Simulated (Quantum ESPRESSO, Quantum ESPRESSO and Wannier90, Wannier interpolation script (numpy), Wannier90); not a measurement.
# 2H MoBrI monolayer: intrinsic Hall effects

Wanted: a Wannier model of 2H MoBrI monolayer with spin–orbit coupling, checked against the run, and its Hall response.

Main program and level: Quantum ESPRESSO and Wannier90; PBE, plane waves, spinors with spin–orbit coupling; Wannier interpolation.

## (1) The starting structure

The cell holds 3 atoms: 1 Mo, 1 Br and 1 I. Its edges and angles: a = 3.612 Å, b = 3.612 Å, c = 16.670 Å, α = 90.0°, β = 90.0°, γ = 120.0°. own sheet built from covalent radii, 13 A of vacuum; start for a relaxation. Vacuum lies along c.

 

## (2) Coarse relaxation

The built sheet is only a guess, so atoms and in-plane cell are relaxed first, cheaply: no spin–orbit coupling and a coarse mesh. The height of the cell is held.

relax.in reads:

```
&control
  calculation = 'vc-relax', prefix = 'w', outdir = './tmp', pseudo_dir = './pseudo', forc_conv_thr = 2e-03, etot_conv_thr = 1e-5, nstep = 45
/
&system
  ibrav = 0, nat = 3, ntyp = 3
  ecutwfc = 72
  occupations = 'smearing', smearing = 'fd', degauss = 0.003675
  nspin = 2
  starting_magnetization(1) = 0.214
/
&electrons
  conv_thr = 1e-09, mixing_beta = 0.4, electron_maxstep = 100
/
&ions
/
&cell
  cell_dofree = '2Dxy', press_conv_thr = 2.0
/
CELL_PARAMETERS angstrom
 3.6117900000 0.0000000000 0.0000000000
 -1.8058950000 3.1279020000 0.0000000000
 0.0000000000 0.0000000000 16.6700000000
ATOMIC_SPECIES
 Mo 1.0 Mo.upf
 Br 1.0 Br.upf
 I 1.0 I.upf
ATOMIC_POSITIONS crystal
 Mo 0.0000000000 0.0000000000 0.5056438300
 Br 0.3333333300 0.6666666700 0.6071274400
 I 0.3333333300 0.6666666700 0.3872287300
K_POINTS automatic
 5 5 1 0 0 0
```

Run with:

```bash
> OMP_NUM_THREADS=1 mpirun -n 4 pw.x -nk 4 -in relax.in > relax.out
```

The program printed:

```text
[excerpt: banner, timings and solver notes left out]
Program PWSCF v.7.5 starts
     bravais-lattice index     =            0
     lattice parameter (alat)  =       6.8253  a.u.
     unit-cell volume          =    1270.8896 (a.u.)^3
     number of atoms/cell      =            3
     number of atomic types    =            3
     number of electrons       =        28.00
     number of Kohn-Sham states=           18
[...]
Called by *egterg:
     Called by h_psi:
                                        0.00s GPU  (    1972 calls)
     General routines
     Parallel routines
=------------------------------------------------------------------------------=
   JOB DONE.
=------------------------------------------------------------------------------=
=------------------------------------------------------------------------------=
   JOB DONE.
=------------------------------------------------------------------------------=
[key lines of the parts left out:]
!    total energy              =    -197.83817024 Ry
total magnetization       =     2.00 Bohr mag/cell
the Fermi energy is     1.6864 ev
convergence has been achieved in  16 iterations
```

Elapsed: 4.4 min, on 4 MPI ranks of Arm Neoverse V1, shared host; 18 min of CPU time.

Over 12 geometries the lattice constant goes from 3.612 to 3.677 Å and the thickness between the outer atoms from 3.67 to 3.52 Å; the total force ends at 0.024 eV/Å.

## (3) Relaxation

A finer mesh and a tighter force limit carry the relaxation on; a new start also renews the basis for the changed cell.

relax.in reads:

```
&control
  calculation = 'vc-relax', prefix = 'w', outdir = './tmp', pseudo_dir = './pseudo', forc_conv_thr = 4e-04, etot_conv_thr = 1e-5, nstep = 45
/
&system
  ibrav = 0, nat = 3, ntyp = 3
  ecutwfc = 72
  occupations = 'smearing', smearing = 'fd', degauss = 0.003675
  nspin = 2
  starting_magnetization(1) = 0.214
/
&electrons
  conv_thr = 1e-09, mixing_beta = 0.4, electron_maxstep = 100
/
&ions
/
&cell
  cell_dofree = '2Dxy', press_conv_thr = 0.5
/
CELL_PARAMETERS angstrom
 3.6773067574 0.0000000000 0.0000000000
 -1.8386533787 3.1846410694 0.0000000000
 0.0000000000 0.0000000000 16.6700000000
ATOMIC_SPECIES
 Mo 1.0 Mo.upf
 Br 1.0 Br.upf
 I 1.0 I.upf
ATOMIC_POSITIONS crystal
 Mo 0.0000000000 0.0000000000 0.5011717914
 Br 0.3333333333 0.6666666667 0.6048933422
 I 0.3333333333 0.6666666667 0.3939348663
K_POINTS automatic
 7 7 1 0 0 0
```

The program printed:

```text
[excerpt: banner, timings and solver notes left out]
[banner, memory and clock lines left out]
     bravais-lattice index     =            0
     lattice parameter (alat)  =       6.9491  a.u.
     unit-cell volume          =    1317.4148 (a.u.)^3
     number of atoms/cell      =            3
     number of atomic types    =            3
     number of electrons       =        28.00
[...]
0.00000068  -0.00000000   0.00000000            0.10       -0.00        0.00
   0.00000000   0.00000068   0.00000000            0.00        0.10        0.00
  -0.00000000  -0.00000000  -0.00000396           -0.00       -0.00       -0.58
     XML data file, charge density, pseudopotentials, collected wavefunctions
                                        0.00s GPU  (    1164 calls)
                                        0.00s GPU  (    1164 calls)
[key lines of the parts left out:]
!    total energy              =    -197.83791274 Ry
total magnetization       =     2.00 Bohr mag/cell
the Fermi energy is     1.7043 ev
convergence has been achieved in  16 iterations
```

Wall time 2.4 min (4 MPI ranks); 9.5 min of CPU time.

Over 5 geometries the lattice constant goes from 3.677 to 3.679 Å and the thickness between the outer atoms from 3.52 to 3.52 Å; the total force ends at 0.0079 eV/Å.

## (4) Self-consistent run

Without spin–orbit coupling the anomalous Hall conductivity of a collinear magnet vanishes, so the run uses two-component states. It also sets the energy scale for the windows of the Wannier step. With the coupling on, the direction of the moments lowers the symmetry and decides which components may be finite.

Starting order: parallel moments, majority spin along (0.00, 0.00, 1.00).

scf.in reads:

```
&control
  calculation = 'scf', prefix = 'w', outdir = './tmp', pseudo_dir = './pseudo'
/
&system
  ibrav = 0, nat = 3, ntyp = 3
  ecutwfc = 68
  occupations = 'smearing', smearing = 'fd', degauss = 0.003675
  nbnd = 39
  noncolin = .true., lspinorb = .true.
  starting_magnetization(1) = 0.214, angle1(1) = 0.0000, angle2(1) = 0.0000
/
&electrons
  conv_thr = 1e-09, mixing_beta = 0.4, mixing_mode = 'plain', electron_maxstep = 100
/
CELL_PARAMETERS angstrom
 3.67882828 0.00000000 0.00000000
 -1.83941414 3.18595874 0.00000000
 0.00000000 0.00000000 16.67000000
ATOMIC_SPECIES
 Mo 1.0 Mo.upf
 Br 1.0 Br.upf
 I 1.0 I.upf
ATOMIC_POSITIONS crystal
 Mo 0.00000000 0.00000000 0.50133670
 Br 0.33333333 0.66666667 0.60476283
 I 0.33333333 0.66666667 0.39390047
K_POINTS automatic
 7 7 1 0 0 0
```

Run with:

```bash
> OMP_NUM_THREADS=1 mpirun -n 4 pw.x -nk 4 -in scf.in > scf.out
```

The program printed:

```text
[excerpt: banner, timings and solver notes left out]
[banner, memory and clock lines left out]
     bravais-lattice index     =            0
     lattice parameter (alat)  =       6.9520  a.u.
     unit-cell volume          =    1318.5053 (a.u.)^3
     number of atoms/cell      =            3
     number of atomic types    =            3
     number of electrons       =        28.00
     number of Kohn-Sham states=           39
     kinetic-energy cutoff     =      68.0000  Ry
     charge density cutoff     =     272.0000  Ry
     scf convergence threshold =      1.0E-09
     mixing beta               =       0.4000
     number of iterations used =            8  plain     mixing
     Exchange-correlation= PBE
                           (   1   4   3   4   0   0   0)
     Noncollinear calculation with spin-orbit
     celldm(1)=   6.951978  celldm(2)=   0.000000  celldm(3)=   0.000000
     celldm(4)=   0.000000  celldm(5)=   0.000000  celldm(6)=   0.000000
     crystal axes: (cart. coord. in units of alat)
               a(1) = (   1.000000   0.000000   0.000000 )
               a(2) = (  -0.500000   0.866025   0.000000 )
               a(3) = (   0.000000   0.000000   4.531334 )
     reciprocal axes: (cart. coord. in units 2 pi/alat)
               b(1) = (  1.000000  0.577350 -0.000000 )
               b(2) = (  0.000000  1.154701  0.000000 )
               b(3) = (  0.000000 -0.000000  0.220686 )
     PseudoPot. # 1 for Mo read from file:
     ./pseudo/Mo.upf
     Pseudo is Norm-conserving + core correction, Zval = 14.0
     Generated using ONCVPSP code by D. R. Hamann
     PseudoPot. # 2 for Br read from file:
     ./pseudo/Br.upf
     Pseudo is Norm-conserving + core correction, Zval =  7.0
     Generated using ONCVPSP code by D. R. Hamann
     PseudoPot. # 3 for I  read from file:
     ./pseudo/I.upf
     Pseudo is Norm-conserving + core correction, Zval =  7.0
     Generated using ONCVPSP code by D. R. Hamann
     atomic species   valence    mass     pseudopotential
     Mo               14.00     1.00000     Mo( 1.00)
     Br                7.00     1.00000     Br( 1.00)
     I                 7.00     1.00000     I ( 1.00)
      6 Sym. Ops. (no inversion) found
   Cartesian axes
     site n.     atom                  positions (alat units)
         1        Mo     tau(   1) = (   0.0000000   0.0000000   2.2717241  )
[... cut ...]
    -0.1610   0.7488   1.3281   1.7261   2.3022   2.5992   2.7239   3.0051
     3.1813   3.3973   4.6080   5.1011   6.6575   6.9878   7.2468
          k = 0.2857 0.4949 0.0000 ( 12509 PWs)   bands (ev):
   -60.1884 -59.0300 -35.7850 -35.3965 -33.5720 -32.9884 -32.8281 -32.2145
   -14.6098 -14.5313 -12.5543 -12.5358  -4.9077  -4.7481  -4.2995  -4.2523
    -3.8725  -3.7915  -3.5279  -3.4948  -3.3680  -3.0756  -2.4327  -2.2558
     0.0902   1.0760   1.0965   1.8924   2.0566   2.4332   2.7673   2.8417
     3.3128   3.5884   5.2113   5.7012   6.0225   6.4798   7.4584
          k =-0.1429 0.2474 0.0000 ( 12469 PWs)   bands (ev):
   -60.1913 -59.0329 -35.7713 -35.3916 -33.5331 -32.9690 -32.8321 -32.1895
   -14.9157 -14.8263 -13.1817 -13.1451  -4.6021  -4.3862  -3.8358  -3.6438
    -3.3010  -3.0952  -2.8109  -2.5534  -2.3436  -2.1370  -1.8926  -1.7338
    -0.4048   0.7661   1.2123   1.4352   1.5326   2.2408   2.3614   2.3714
     2.6723   3.0729   5.0928   5.2696   5.9023   6.0468   6.1344
          k =-0.1429 0.4124 0.0000 ( 12477 PWs)   bands (ev):
   -60.1895 -59.0310 -35.7838 -35.3931 -33.5516 -32.9775 -32.8310 -32.2126
   -14.7244 -14.6333 -12.8026 -12.7666  -4.8339  -4.6619  -4.2412  -4.1372
    -3.8432  -3.7486  -3.0557  -2.9140  -2.6957  -2.5296  -2.1265  -2.0729
    -0.4185   0.7399   1.3346   1.5928   1.9063   2.4712   2.6187   2.7293
     2.9643   3.3836   5.4790   5.9125   6.0706   6.2586   6.8923
          k =-0.1429 0.5774 0.0000 ( 12473 PWs)   bands (ev):
   -60.1886 -59.0302 -35.7893 -35.3938 -33.5597 -32.9812 -32.8305 -32.2229
   -14.6369 -14.5451 -12.6068 -12.5716  -5.2477  -5.1038  -4.5079  -4.2336
    -3.9128  -3.6695  -3.0801  -3.0054  -2.8721  -2.7237  -2.2996  -2.1655
    -0.2596   0.8361   1.2792   1.8543   2.2632   2.6046   2.7187   3.0051
     3.1321   3.3887   4.6517   5.0749   6.6690   6.9958   7.2780
          k =-0.2857 0.4949 0.0000 ( 12509 PWs)   bands (ev):
   -60.1884 -59.0300 -35.7916 -35.3936 -33.5602 -32.9807 -32.8310 -32.2279
   -14.6174 -14.5233 -12.5639 -12.5261  -4.9104  -4.7416  -4.4431  -4.0769
    -3.9634  -3.6734  -3.5914  -3.4322  -3.2766  -3.2146  -2.4387  -2.2494
    -0.0550   1.0898   1.2133   2.0098   2.0367   2.4130   2.7812   2.8073
     3.2076   3.6204   5.2630   5.6650   6.0976   6.4184   7.4712
     the Fermi energy is     1.7050 ev
!    total energy              =    -197.84861789 Ry
     estimated scf accuracy    <          4.3E-10 Ry
     smearing contrib. (-TS)   =      -0.00106112 Ry
     internal energy E=F+TS    =    -197.84755677 Ry
     The total energy is F=E-TS. E is the sum of the following terms:
     one-electron contribution =    -688.43782155 Ry
     hartree contribution      =     346.59470208 Ry
     xc contribution           =     -38.97071637 Ry
     ewald contribution        =     182.96627907 Ry
     total magnetization       =    -0.00     0.00     1.99 Bohr mag/cell
     absolute magnetization    =     2.03 Bohr mag/cell
     convergence has been achieved in  14 iterations
     XML data file, charge density, pseudopotentials, collected wavefunctions
                                        0.00s GPU  (     231 calls)
                                        0.00s GPU  (     231 calls)
```

It took 100 s on 4 MPI ranks; 6.6 min of CPU time.

Numbers from this step:

```yaml
fermi_energy: 1.705 eV
magnetization: 0, 0, 1.99 μB
absolute_magnetization: 2.03 μB
```

Spin moment in the sphere by atom:

| atom | x (μB) | y (μB) | z (μB) | size |
| --- | --- | --- | --- | --- |
| Mo1 | 0.00 | 0.00 | 1.54 | 1.54 |
| Br2 | 0.00 | 0.00 | 0.07 | 0.07 |
| I3 | 0.00 | 0.00 | 0.01 | 0.01 |

The run ends ferromagnetic, in the typed pattern.

## (5) Reference path

A path that lies mostly off the mesh serves as the test of the interpolation.

bands.in reads:

```
&control
  calculation = 'bands', prefix = 'w', outdir = './tmp', pseudo_dir = './pseudo', verbosity = 'low'
/
&system
  ibrav = 0, nat = 3, ntyp = 3
  ecutwfc = 68
  occupations = 'smearing', smearing = 'fd', degauss = 0.003675
  nbnd = 39
  noncolin = .true., lspinorb = .true.
  starting_magnetization(1) = 0.214, angle1(1) = 0.0000, angle2(1) = 0.0000
/
&electrons
  conv_thr = 1e-09, mixing_beta = 0.4, mixing_mode = 'plain', electron_maxstep = 100, diago_full_acc = .true.
/
CELL_PARAMETERS angstrom
 3.67882828 0.00000000 0.00000000
 -1.83941414 3.18595874 0.00000000
 0.00000000 0.00000000 16.67000000
ATOMIC_SPECIES
 Mo 1.0 Mo.upf
 Br 1.0 Br.upf
 I 1.0 I.upf
ATOMIC_POSITIONS crystal
 Mo 0.00000000 0.00000000 0.50133670
 Br 0.33333333 0.66666667 0.60476283
 I 0.33333333 0.66666667 0.39390047
K_POINTS crystal_b
4
 0.00000000 0.00000000 0.00000000 10
 0.50000000 -0.00000000 0.00000000 10
 0.33333333 0.33333333 0.00000000 10
 0.00000000 0.00000000 0.00000000 10
```

Run with:

```bash
> OMP_NUM_THREADS=1 mpirun -n 4 pw.x -nk 4 -in bands.in > bands.out
```

The program printed:

```text
[excerpt: banner, timings and solver notes left out]
[banner, memory and clock lines left out]
     bravais-lattice index     =            0
     lattice parameter (alat)  =       6.9520  a.u.
     unit-cell volume          =    1318.5053 (a.u.)^3
     number of atoms/cell      =            3
     number of atomic types    =            3
     number of electrons       =        28.00
     number of Kohn-Sham states=           39
     kinetic-energy cutoff     =      68.0000  Ry
     charge density cutoff     =     272.0000  Ry
     Exchange-correlation= PBE
[...]
2.5395   2.7666   3.7799   4.0083   4.8463   4.9618   5.2620
          k = 0.0000 0.0000 0.0000 ( 12437 PWs)   bands (ev):
   -60.1938 -59.0354 -35.7556 -35.3896 -33.5082 -32.9573 -32.8336 -32.1601
   -15.1555 -15.0676 -13.5847 -13.5482  -5.1195  -4.8825  -2.7512  -2.6430
    -2.3093  -2.2741  -2.0550  -1.8781  -1.8482  -1.5756  -1.4524  -1.0576
    -0.0843   0.9889   1.2565   1.3666   1.7468   2.1244   2.1561   2.3011
     2.5721   2.8040   3.6275   3.8559   4.7744   4.8840   5.1959
     XML data file, pseudopotentials, collected wavefunctions
                                        0.00s GPU  (     535 calls)
                                        0.00s GPU  (     535 calls)
```

Wall time 2.6 min (4 MPI ranks); 10 min of CPU time.

## (6) States on the Wannier mesh

This interface needs every point of a uniform mesh, without symmetry, and many empty states for the outer window.

nscf.in reads:

```
&control
  calculation = 'nscf', prefix = 'w', outdir = './tmp', pseudo_dir = './pseudo', verbosity = 'low'
/
&system
  ibrav = 0, nat = 3, ntyp = 3
  ecutwfc = 68
  occupations = 'smearing', smearing = 'fd', degauss = 0.003675
  nbnd = 102
  noncolin = .true., lspinorb = .true.
  starting_magnetization(1) = 0.214, angle1(1) = 0.0000, angle2(1) = 0.0000
  nosym = .true., noinv = .true.
/
&electrons
  conv_thr = 1e-09, mixing_beta = 0.4, mixing_mode = 'plain', electron_maxstep = 100, diago_full_acc = .true.
/
CELL_PARAMETERS angstrom
 3.67882828 0.00000000 0.00000000
 -1.83941414 3.18595874 0.00000000
 0.00000000 0.00000000 16.67000000
ATOMIC_SPECIES
 Mo 1.0 Mo.upf
 Br 1.0 Br.upf
 I 1.0 I.upf
ATOMIC_POSITIONS crystal
 Mo 0.00000000 0.00000000 0.50133670
 Br 0.33333333 0.66666667 0.60476283
 I 0.33333333 0.66666667 0.39390047
K_POINTS crystal
16
 0.0000000000 0.0000000000 0.0000000000 0.06250000
 0.0000000000 0.2500000000 0.0000000000 0.06250000
 0.0000000000 0.5000000000 0.0000000000 0.06250000
 ... (the rest of the uniform mesh)
```

Run with:

```bash
> OMP_NUM_THREADS=1 mpirun -n 4 pw.x -nk 4 -in nscf.in > nscf.out
```

The program printed:

```text
[excerpt: banner, timings and solver notes left out]
[banner, memory and clock lines left out]
     bravais-lattice index     =            0
     lattice parameter (alat)  =       6.9520  a.u.
     unit-cell volume          =    1318.5053 (a.u.)^3
     number of atoms/cell      =            3
     number of atomic types    =            3
     number of electrons       =        28.00
     number of Kohn-Sham states=          102
     kinetic-energy cutoff     =      68.0000  Ry
     charge density cutoff     =     272.0000  Ry
[...]
12.4938  12.5989  12.6523  12.7716  12.9325  13.0747  13.1983  13.3296
    13.6426  13.8562  14.6118  14.7006  15.5841  15.7299  15.7790  15.8786
    16.0498  16.1755  16.2543  16.2871  16.4123  16.5962  16.8517  16.9962
    17.2733  17.5126  17.8325  17.9881  18.1080  18.2414  18.5594  18.6504
    18.7643  18.9216  19.0415  19.2164  19.8418  19.9764
     the Fermi energy is     1.7241 ev
     (compare with:     1.7050 eV, computed in scf)
     XML data file, pseudopotentials, collected wavefunctions
                                        0.00s GPU  (     319 calls)
                                        0.00s GPU  (     319 calls)
```

The job ended after 5.1 min (4 MPI ranks).

## (7) The interface to Wannier90

Overlaps between neighbouring points give spreads and the position operator; the spin matrices serve the spin current.

pw2wan.in reads:

```
&inputpp
  outdir = './tmp', prefix = 'w', seedname = 'w'
  write_mmn = .true., write_amn = .true., write_spn = .true., spn_formatted = .true.
/
```

Run with:

```bash
> OMP_NUM_THREADS=1 mpirun -n 4 pw2wannier90.x -in pw2wan.in > pw2wannier90.out
```

The program printed:

```text
[excerpt: banner, timings and solver notes left out]
[banner, memory and clock lines left out]
     Reading nscf_save data
     ./tmp/w.save/
     IMPORTANT: XC functional enforced from input :
     Exchange-correlation= PBE
                           (   1   4   3   4   0   0   0)
     Any further DFT definition will be discarded
     Please, verify this is what you really want
     Reading collected, re-writing distributed wavefunctions
      Spin CASE ( non-collinear )
  Wannier mode is: standalone
  -----------------
  *** Reading nnkp
  -----------------
[...]
0.000000    0.000000    2.271739  2  1  1    1.000000
[... cut ...]
  *** Compute  A projections
  Number of local k points =       16
  AMN calculated
  ---------------
  *** Compute  M
  ---------------
  Number of local k points =       16
  MMN calculated
  ------------------
  *** Compute  Spin
  ------------------
  Number of local k points =       16
  SPIN calculated
  *** Orbital terms are not computed
  *** SHC terms are not computed
  ----------------
  *** Write bands
  ----------------
  *** Plot info is not printed
  *** Parity info is not printed
  ------------
  *** Stop pp
  ------------
     Internal routines:
     Internal routines:
```

Elapsed: 39 s, on 4 MPI ranks; 2.6 min of CPU time.

(Continued in part 2 of 3.)

[Logs and program files are shortened in this print: banners, set-up blocks, solver, clock and traceback lines can be left out without a mark of their own.]

[Logs are printed without paths, hosts, clocks, repeated set-up lines and the standing remarks that a program may print on its own settings, such as how far it seeks lower states.]

[Hosts, paths, dates, database ids (printed as entryN), source tags and the programs' standing remarks are cut or masked in the printed files.]

[Where a cell is said to come from a database of computed structures, the database is the Materials Project.]

[Lattice constants of own cells that a recipe calls measured were typed without a cited source.]
